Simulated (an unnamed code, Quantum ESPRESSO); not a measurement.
# graphene, 4×4 cell, one C replaced by B: simulated STM images, part 3 of 3

Aim: filled- and empty-state images of graphene, 4×4 cell, one C replaced by B in the Tersoff-Hamann picture.

Quantum ESPRESSO 7.5; plane-wave DFT, LDA, GBRV ultrasoft pseudopotentials; geometry and cross-check by the unnamed code with PAW datasets.

So far. Step 2 (Relaxation with the unnamed code): The relaxation lowers the energy by 11 meV an atom. Step 4 (Potential by pp.x): The vacuum is flat to 0.1 meV/Å, so its level is well defined. Inside the slab the curve depends on the local part of the pseudopotentials; only the vacuum level has a meaning of its own.

### 9. Cross-check with the unnamed code (continued)

Tip height over the top atom over a1 and a2. Window -1 to 0 eV about the Fermi level; constant current, set by the mean density at 3.5 Å.

Ten even steps from '_' (2.81 Å) to '@' (4.25 Å), each cell a mean:
```
**##%%%%%%%%%%##**--..::--======--::::::--======--::::--========--::..==
**##########**++--::--====++====--::::--======--::::--====++====--::--++
**********++==------==========--::::----==----::::::--==========----==++
==++++========--========----::::::::--------::::::::--==========--======
::::----------------::::::::::::::----------::::::::::::----------------
__..::--------::....::::------------------------::::....::----------::..
..::--------::::::----======--------------======----::::::--------::....
--------::::::----========----::::::----==========----::::--------::::::
--::::::::----========----::::::::::::----======----::::::::::----------
........::--------::::::::::----::::::::::--------::......::::------::::
____..::::::::::....::----======--::....::::::::::..______..::::::::....
....::::::::::::::--======++====----::::::::::::::............::........
::::--------------==============----------------::::::::........::::::::
----------------------------======------------------::::::....::::------
::::::----====----::::::::----====----::::::::------::::....::::------::
__..--====++++============++======--..__..::------::..____..::------::..
..--==++****############******++==::....::::----::..____..::::----::....
==++**####%%%%%%%%%%%%%%####**++==--::::------::::......::::--------::--
++**##%%%%@@@@@@@@@@@@%%##**++====----------::::::::::::::------------==
**##%%@@@@@@@@@@@@@@%%%%**++======------::::::--------::::--------====++
**##%%@@@@@@@@@@@@%%##**====--==----::::::::--------::::::----==------++
**##%%@@@@@@@@%%%%##++--::--====----::..::--======--::..::--====--::::==
```
Columns: a1 from 0 to 0.972; rows upwards: a2 from 0 to 0.972.

### 10. SCF with pw.x, with smearing = mv, degauss = 0.05, ecutwfc = 26 and ecutrho = 130

A sensitivity test on the input.

Level of this step: plane-wave DFT, LDA, GBRV ultrasoft pseudopotentials (Quantum ESPRESSO 7.5).

scf.w0.in

```
&control
  prefix = 'scf.w0'
  outdir = './out'
  pseudo_dir = './pseudo'
  calculation = 'scf'
  tprnfor = .true.
/
&system
  ibrav = 0
  nat = 32
  ntyp = 2
  ecutwfc = 26
  ecutrho = 130
  occupations = 'smearing'
  smearing = 'mv'
  degauss = 0.05
  nspin = 2
  starting_magnetization(1) = 0.17
/
&electrons
  conv_thr = 1e-07
  mixing_beta = 0.4
  electron_maxstep = 120
  mixing_mode = 'local-TF'
/
ATOMIC_SPECIES
  B   10.8100  b_lda_v1.4.uspp.F.UPF
  C   12.0110  c_lda_v1.2.uspp.F.UPF
CELL_PARAMETERS angstrom
  9.86799999997411 0.00000000000000 0.00000000000000
  -4.93399999998706 8.54593868452242 0.00000000000000
  0.00000000000000 0.00000000000000 15.00000000000000
ATOMIC_POSITIONS crystal
  B   0.166666666667 0.083333333333 0.500000000000
  C   0.165375239518 0.334778632163 0.500000000000
  C   0.166839282374 0.583419641187 0.500000000000
  C   0.165375239518 0.830596607355 0.500000000000
  C   0.419403392645 0.084624760482 0.500000000000
  C   0.419403392645 0.334778632163 0.500000000000
  C   0.416352177014 0.582704354027 0.500000000000
  C   0.416352177014 0.833647822986 0.500000000000
[... 20 atom lines left out ...]
  C   0.832216467014 0.166891291927 0.500000000000
  C   0.833333333333 0.416666666667 0.500000000000
  C   0.832216467014 0.665325175087 0.500000000000
  C   0.832967276569 0.916483638284 0.500000000000
K_POINTS automatic
  3 3 1 0 0 0
```

On the command line:

```
> OMP_NUM_THREADS=1 mpirun -n 8 pw.x -nk 1 -in scf.w0.in > scf.w0.out
```

Hardware: 8 MPI ranks of Arm Neoverse V2, shared host.

The changed values were drawn from a wide range, not chosen for quality; the comparison shows what they did here together.

Beside the run it was changed from:

```
        quantity   this run  unchanged run  difference
free energy (eV)  -4946.328      -4946.897        0.57
  SCF iterations         15             17
```

The free energy moves by +18 meV an atom.

### 11. Ground state, with degaus = 40

Another try, with an input changed as a hurried user might.

scf.bad.in

```
&control
  prefix = 'scf.bad'
  outdir = './out'
  pseudo_dir = './pseudo'
  calculation = 'scf'
  tprnfor = .true.
/
&system
  ibrav = 0
  nat = 32
  ntyp = 2
  ecutwfc = 40
  ecutrho = 200
  occupations = 'smearing'
  smearing = 'gaussian'
  degauss = 0.01
  degaus = 40
  nspin = 2
  starting_magnetization(1) = 0.17
/
&electrons
  conv_thr = 1e-07
  mixing_beta = 0.4
  electron_maxstep = 100
  mixing_mode = 'local-TF'
/
ATOMIC_SPECIES
  B   10.8100  b_lda_v1.4.uspp.F.UPF
  C   12.0110  c_lda_v1.2.uspp.F.UPF
CELL_PARAMETERS angstrom
  9.86799999997411 0.00000000000000 0.00000000000000
  -4.93399999998706 8.54593868452242 0.00000000000000
  0.00000000000000 0.00000000000000 15.00000000000000
ATOMIC_POSITIONS crystal
  B   0.166666666667 0.083333333333 0.500000000000
  C   0.165375239518 0.334778632163 0.500000000000
  C   0.166839282374 0.583419641187 0.500000000000
  C   0.165375239518 0.830596607355 0.500000000000
  C   0.419403392645 0.084624760482 0.500000000000
  C   0.419403392645 0.334778632163 0.500000000000
  C   0.416352177014 0.582704354027 0.500000000000
  C   0.416352177014 0.833647822986 0.500000000000
[... 20 atom lines left out ...]
  C   0.832216467014 0.166891291927 0.500000000000
  C   0.833333333333 0.416666666667 0.500000000000
  C   0.832216467014 0.665325175087 0.500000000000
  C   0.832967276569 0.916483638284 0.500000000000
K_POINTS automatic
  3 3 1 0 0 0
```

On the command line:

```
> OMP_NUM_THREADS=1 mpirun -n 8 pw.x -nk 1 -in scf.bad.in > scf.bad.out
```

The input was rejected at the start.

The program's message: “Error in routine  read_namelists (1): bad line in namelist &system: "  degaus = 40" (error could be in the previous line)”

A key was misspelt on purpose.

The message: “read_namelists (1): bad line in namelist &system: " degaus = 40" (error could be in the previous line)”. The namelist reader stops at a key that the namelist doesn't hold; the line has to be put right or, where the proper key already stands in the input, deleted.

### 12. Results

| Quantity | Value |
| --- | --- |
| corrugation, -1 to 0 eV, current set at 2.5 Å | 1.48 Å |
| corrugation, -1 to 0 eV, current set at 3.5 Å (noise, see below) | 2.68 Å |
| corrugation, 0 to 1 eV, current set at 2.5 Å | 1.62 Å |
| corrugation, -0.4 to 0.4 eV, current set at 2.5 Å | 1.41 Å |
| work function | 5.45 eV |

What this shows: The largest range of heights, 1.62 Å, belongs to the window 0 to 1 eV. For filled states (-1 to 0 eV) the brightest point lies 0.0 Å, in the plane, from a top B atom, and the map's contrast (largest over least) is 83. For empty states (0 to 1 eV) the brightest point lies 0.0 Å, in the plane, from a top B atom, and the map's contrast (largest over least) is 82. A free electron at the Fermi level would decay with κ = 0.512 √5.45 = 1.20 1/Å; the first window decays with 1.74 1/Å, as deeper states and momentum along the surface both add to κ. 1 of the pw.x corrugations grow as the tip is drawn back, which a decaying tail can't do: so far out the density is near the noise of the grid. They are marked and left out of the comparison. Corrugations from the two codes differ by at most 0.08 Å. The unnamed code ran under PBE. The images are Tersoff-Hamann maps for an s-wave tip at heights below those of a real microscope, with no tip-induced band bending.

[Logs are printed without paths, hosts, clocks, repeated set-up lines and the standing remarks that a program may print on its own settings, such as how far it seeks lower states.]

[Hosts, paths, dates, database ids (printed as entryN), source tags and the programs' standing remarks are cut or masked in the printed files.]

[Maps of the electrostatic potential energy from the unnamed code leave out the sawtooth potential of an applied field or a dipole correction, so their vacuum need not be flat; planar profiles and work functions include it.]
